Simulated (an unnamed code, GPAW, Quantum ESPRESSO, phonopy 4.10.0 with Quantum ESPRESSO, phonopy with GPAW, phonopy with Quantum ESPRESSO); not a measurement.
# Na3SI (Pm-3m): frozen phonons in the unit cell, part 3 of 3

Is this structure of Na3SI (Pm-3m) stable at the zone centre, and do the programs agree?

unnamed code; DFT LDA, scalar-relativistic, plane waves, PAW (first level; the others are named where they enter).

So far. Step 7 (Relaxing the cell, Quantum ESPRESSO LDA): Little changed from the start: no atom moved by 0.005 Å and no cell edge by 0.1 %. Step 8 (Forces on displaced atoms, Quantum ESPRESSO LDA (own …): The largest force components lie between 0.0064 and 0.061 eV/Å.

The structure was built from a prototype and need not be the compound's stable phase.

## (9) Force constants by phonopy, Quantum ESPRESSO LDA (own cell)

Level of this step: DFT LDA, plane waves, GBRV ultrasoft pseudopotentials (phonopy 4.10.0 with Quantum ESPRESSO).

Forces over shifts give the constants, symmetry fills in the rest, and the drift of the forces is removed so that the acoustic modes vanish at Γ.

Contents of phonons.py:

```python
import numpy as np
import phonopy

ph = phonopy.load('phonopy_disp.yaml', produce_fc=False, is_nac=False)
f = np.load('forces.npy')
ph.forces = f - f.mean(axis=1, keepdims=True)
ph.produce_force_constants()
ph.symmetrize_force_constants()
ph.run_qpoints([[0, 0, 0]])
print('THz', np.round(ph.qpoints.frequencies[0], 3))
ph.set_irreps([0, 0, 0], degeneracy_tolerance=0.05)
ph.show_irreps()
```

Command:

```console
> python phonons.py
```

The log of the run:

```text
THz [-0.    -0.     0.     0.394  0.394  0.394  0.786  0.786  0.786  3.169
  3.169  3.169 10.359 10.359 10.359]

-------------------------------
  Irreducible representations
-------------------------------
q-point: [0. 0. 0.]
Point group: m-3m
Point group at q-point: m-3m

Original rotation matrices:

     1         2         3         4         5         6
 --------  --------  --------  --------  --------  --------
  1  0  0  -1  0  0   0 -1  0   0  1  0  -1  0  0   1  0  0
  0  1  0   0 -1  0   1  0  0  -1  0  0   0 -1  0   0  1  0
  0  0  1   0  0 -1   0  0  1   0  0 -1   0  0  1   0  0 -1

     7         8         9        10        11        12
 --------  --------  --------  --------  --------  --------
  0  1  0   0 -1  0   1  0  0  -1  0  0   0 -1  0   0  1  0
 -1  0  0   1  0  0   0 -1  0   0  1  0  -1  0  0   1  0  0
  0  0  1   0  0 -1   0  0 -1   0  0  1   0  0 -1   0  0  1

    13        14        15        16        17        18
 --------  --------  --------  --------  --------  --------
 -1  0  0   1  0  0   0  1  0   0 -1  0   0  0  1   0  0 -1
  0  1  0   0 -1  0   1  0  0  -1  0  0   1  0  0  -1  0  0
  0  0 -1   0  0  1   0  0 -1   0  0  1   0  1  0   0 -1  0

    19        20        21        22        23        24
 --------  --------  --------  --------  --------  --------
  0  0  1   0  0 -1   0  0  1   0  0 -1   0  0  1   0  0 -1
  0 -1  0   0  1  0  -1  0  0   1  0  0   0  1  0   0 -1  0
  1  0  0  -1  0  0   0 -1  0   0  1  0  -1  0  0   1  0  0

    25        26        27        28        29        30
 --------  --------  --------  --------  --------  --------
  0  0 -1   0  0  1   0  0 -1   0  0  1   0  0 -1   0  0  1
  1  0  0  -1  0  0   0 -1  0   0  1  0  -1  0  0   1  0  0
  0 -1  0   0  1  0  -1  0  0   1  0  0   0  1  0   0 -1  0

    31        32        33        34        35        36
 --------  --------  --------  --------  --------  --------
  0  0 -1   0  0  1   0  1  0   0 -1  0   1  0  0  -1  0  0
[...]
37        38        39        40        41        42
 --------  --------  --------  --------  --------  --------
[...]
43        44        45        46        47        48
 --------  --------  --------  --------  --------  --------
[...]
Transformation matrix:

 1.000  0.000  0.000
 0.000  1.000  0.000
 0.000  0.000  1.000

Rotation matrices after transformation matrix:

     E         i        C4        S4       C4^2       sgh
 --------  --------  --------  --------  --------  --------
[...]
C4        S4       C4^2       sgh       C2        sgd
 --------  --------  --------  --------  --------  --------
[...]
C4^2       sgh       C2        sgd       C3        S6
 --------  --------  --------  --------  --------  --------
[...]
C2        sgd       C3        S6        C4        S4
 --------  --------  --------  --------  --------  --------
[...]
C3        S6        C2        sgd       C3        S6
 --------  --------  --------  --------  --------  --------
[...]
C4        S4        C3        S6        C4        S4
 --------  --------  --------  --------  --------  --------
[...]
0  1  0   0 -1  0   0  0  1   0  0 -1   0  0  1   0  0 -1
  1  0  0  -1  0  0   1  0  0  -1  0  0   0 -1  0   0  1  0

    C3        S6        C2        sgd       C3        S6
 --------  --------  --------  --------  --------  --------
  0 -1  0   0  1  0  -1  0  0   1  0  0   0 -1  0   0  1  0
  0  0  1   0  0 -1   0  0  1   0  0 -1   0  0 -1   0  0  1
 -1  0  0   1  0  0   0  1  0   0 -1  0   1  0  0  -1  0  0

    C2        sgd       C3        S6        C4        S4
 --------  --------  --------  --------  --------  --------
 -1  0  0   1  0  0   0  1  0   0 -1  0   1  0  0  -1  0  0
  0  0 -1   0  0  1   0  0 -1   0  0  1   0  0 -1   0  0  1
  0 -1  0   0  1  0  -1  0  0   1  0  0   0  1  0   0 -1  0

Character table:

  1 (  -0.000): T1u
    ( 3,   0.0) ( 3, 180.0) ( 1,   0.0) ( 1, 180.0) ( 1, 180.0) ( 1,   0.0)
    ( 1,   0.0) ( 1, 180.0) ( 1, 180.0) ( 1,   0.0) ( 1, 180.0) ( 1,   0.0)
    ( 1, 180.0) ( 1,   0.0) ( 1, 180.0) ( 1,   0.0) ( 0,   0.0) ( 0,   0.0)
    ( 1, 180.0) ( 1,   0.0) ( 0,   0.0) ( 0,   0.0) ( 1,   0.0) ( 1, 180.0)
    ( 0,   0.0) ( 0,   0.0) ( 1, 180.0) ( 1,   0.0) ( 0,   0.0) ( 0,   0.0)
    ( 1,   0.0) ( 1, 180.0) ( 0,   0.0) ( 0,   0.0) ( 1,   0.0) ( 1, 180.0)
    ( 0,   0.0) ( 0,   0.0) ( 1, 180.0) ( 1,   0.0) ( 0,   0.0) ( 0,   0.0)
    ( 1, 180.0) ( 1,   0.0) ( 0,   0.0) ( 0,   0.0) ( 1,   0.0) ( 1, 180.0)

  4 (   0.394): T1u
    ( 3,   0.0) ( 3, 180.0) ( 1,   0.0) ( 1, 180.0) ( 1, 180.0) ( 1,   0.0)
    ( 1,   0.0) ( 1, 180.0) ( 1, 180.0) ( 1,   0.0) ( 1, 180.0) ( 1,   0.0)
    ( 1, 180.0) ( 1,   0.0) ( 1, 180.0) ( 1,   0.0) ( 0,   0.0) ( 0,   0.0)
    ( 1, 180.0) ( 1,   0.0) ( 0,   0.0) ( 0,   0.0) ( 1,   0.0) ( 1, 180.0)
    ( 0,   0.0) ( 0,   0.0) ( 1, 180.0) ( 1,   0.0) ( 0,   0.0) ( 0,   0.0)
    ( 1,   0.0) ( 1, 180.0) ( 0,   0.0) ( 0,   0.0) ( 1,   0.0) ( 1, 180.0)
    ( 0,   0.0) ( 0,   0.0) ( 1, 180.0) ( 1,   0.0) ( 0,   0.0) ( 0,   0.0)
    ( 1, 180.0) ( 1,   0.0) ( 0,   0.0) ( 0,   0.0) ( 1,   0.0) ( 1, 180.0)

  7 (   0.786): T2u
[...]
10 (   3.169): T1u
[...]
13 (  10.359): T1u
    ( 3,   0.0) ( 3, 180.0) ( 1,   0.0) ( 1, 180.0) ( 1, 180.0) ( 1,   0.0)
    ( 1,   0.0) ( 1, 180.0) ( 1, 180.0) ( 1,   0.0) ( 1, 180.0) ( 1,   0.0)
    ( 1, 180.0) ( 1,   0.0) ( 1, 180.0) ( 1,   0.0) ( 0,   0.0) ( 0,   0.0)
    ( 1, 180.0) ( 1,   0.0) ( 0,   0.0) ( 0,   0.0) ( 1,   0.0) ( 1, 180.0)
    ( 0,   0.0) ( 0,   0.0) ( 1, 180.0) ( 1,   0.0) ( 0,   0.0) ( 0,   0.0)
    ( 1,   0.0) ( 1, 180.0) ( 0,   0.0) ( 0,   0.0) ( 1,   0.0) ( 1, 180.0)
    ( 0,   0.0) ( 0,   0.0) ( 1, 180.0) ( 1,   0.0) ( 0,   0.0) ( 0,   0.0)
    ( 1, 180.0) ( 1,   0.0) ( 0,   0.0) ( 0,   0.0) ( 1,   0.0) ( 1, 180.0)
```

Worked out from the results:

```yaml
highest_optical_zone_centre_mode_no_lo_to_term: 345.6 cm⁻¹
lowest_optical_zone_centre_mode: 13.13 cm⁻¹
```

No LO-TO term; unit eigenvectors of the mass-weighted matrix. Modes at Γ, with each element's share of the kinetic energy:

```csv
mode,frequency (cm⁻¹),symmetry,I %,S %,Na %
1,0.0,T1u,56,14,30
2,0.0,T1u,56,14,30
3,0.0,T1u,56,14,30
4,13.1,T1u,37,2,61
5,13.1,T1u,37,2,61
6,13.1,T1u,37,2,61
7,26.2,T2u,0,0,100
8,26.2,T2u,0,0,100
9,26.2,T2u,0,0,100
10,105.7,T1u,8,44,48
11,105.7,T1u,8,44,48
12,105.7,T1u,8,44,48
13,345.6,T1u,0,39,61
14,345.6,T1u,0,39,61
15,345.6,T1u,0,39,61
```

The highest optical mode goes from 343.7 cm⁻¹ in the first level to 345.6 cm⁻¹, in a cell 0.3 % larger.

## (10) Side by side: unnamed-code LDA and Quantum ESPRESSO LDA GBRV ultrasoft 45 (own cell)

Modes are matched by rank at each shared wavevector, so modes of unlike symmetry can be paired where their order differs.

Worked out from the results:

| Property | Result |
| --- | --- |
| root-mean-square difference | 1.62 cm⁻¹ |
| largest difference | 2.39 cm⁻¹ |

Mode numbers are those of the first run; the acoustic modes at Γ are left out. Frequencies side by side, by row:

```
q (reciprocal lattice)  mode  unnamed LDA (cm⁻¹)  Quantum ESPRESSO LDA GBRV ultrasoft 45 (own cell) (cm⁻¹)
                 0 0 0     4              12.76                                                     13.13
                 0 0 0     5              12.76                                                     13.13
                 0 0 0     6              12.76                                                     13.13
                 0 0 0     7              28.62                                                     26.23
                 0 0 0     8              28.62                                                     26.23
                 0 0 0     9              28.62                                                     26.23
                 0 0 0    10              106.8                                                     105.7
                 0 0 0    11              106.8                                                     105.7
                 0 0 0    12              106.8                                                     105.7
                 0 0 0    13              343.7                                                     345.6
                 0 0 0    14              343.7                                                     345.6
                 0 0 0    15              343.7                                                     345.6
```

The largest difference on the solved modes is 2.4 cm⁻¹, 0.70 % of the first level's highest frequency.

## (11) All levels side by side

Results are set side by side.

Optical modes at the zone centre, no LO-TO term. Levels:

```
                                            level  volume (Å³/atom)  highest (cm⁻¹)  median (cm⁻¹)  lowest optical (cm⁻¹)  imaginary modes  CPU time (s)
                                      unnamed LDA             27.38           343.7           67.7                   12.8                0         233.6
Quantum ESPRESSO LDA GBRV ultrasoft 45 (own cell)             27.46           345.6             66                   13.1                0             –
```

The highest mode spans 343.7 to 345.6 cm⁻¹ over the rows.

## (12) Results

- space group after relaxation: Pm-3m
- volume per atom: 27.4 Å³
- gap on the k-mesh: 2.45 eV
- highest and lowest optical mode, unnamed-code LDA: 344 and 13 cm⁻¹
- highest and lowest optical mode, Quantum ESPRESSO LDA GBRV ultrasoft 45 (own cell): 346 and 13 cm⁻¹
- highest optical zone-centre mode (no LO-TO term) (first level): 343.7 cm⁻¹

In words: With unnamed-code LDA the optical modes of Na3SI at the zone centre run from 13 to 344 cm⁻¹, so it is stable at Γ. Without the LO-TO term the highest polar mode is the transverse one. Each in its own relaxed cell, Quantum ESPRESSO LDA GBRV ultrasoft 45 misses unnamed-code LDA by 0.47 % of its highest frequency (root mean square). Where modes are paired by rank, a crossing of modes can hide larger changes than these shares show. Run on this crystal but set aside and not shown: GPAW LDA (its cell was relaxed at a cutoff where Pulay stress shrinks it; it missed the first level by 0.23 % in the root mean square); GPAW LDA szp(dzp) (a grid too coarse for forces; it missed the first level by 13 % in the root mean square). No row of the table has an imaginary mode at the zone centre; other wavevectors were not solved. No LO-TO term was added to the displaced-cell results, so polar modes near Γ lack their splitting. These are harmonic frequencies at zero temperature: anharmonic shifts and linewidths and thermal expansion are left out. Spin-orbit coupling is left out, which can matter for the heavy elements here. The structure is a hypothetical one, built on a prototype.

Measured cost of this study's runs, whether or not they are used above (LDA, Na3SI, 5 atoms), on shared hosts:

| program | run | k-mesh | cutoff | basis | supercell | hardware | runs | wall time |
| --- | --- | --- | --- | --- | --- | --- | --- | --- |
| unnamed code | SCF | 4×4×4 | 420 eV | – | – | 2 threads of Arm Neoverse V1 | 1 | 1.6 s |
| unnamed code | cell relaxation | 4×4×4 | 420 eV | – | – | 2 threads of Arm Neoverse V1 | 1 | 12 s |
| unnamed code | cell relaxation | 6×6×6 | 420 eV | – | – | 2 threads of Arm Neoverse V1 | 2 | 5.2 to 9.4 s each |
| unnamed code | DFPT phonons | 6×6×6 | 420 eV | – | – | 2 threads of Arm Neoverse V1 | 1 | 2 min |

[Host names and launcher messages were left out of these logs when they were recorded.]

[Logs are printed without paths, hosts, clocks, repeated set-up lines and the standing remarks that a program may print on its own settings, such as how far it seeks lower states.]

[Hosts, paths, dates, database ids (printed as entryN), source tags and the programs' standing remarks are cut or masked in the printed files.]

[This study's Quantum ESPRESSO runs used version 7.5.]
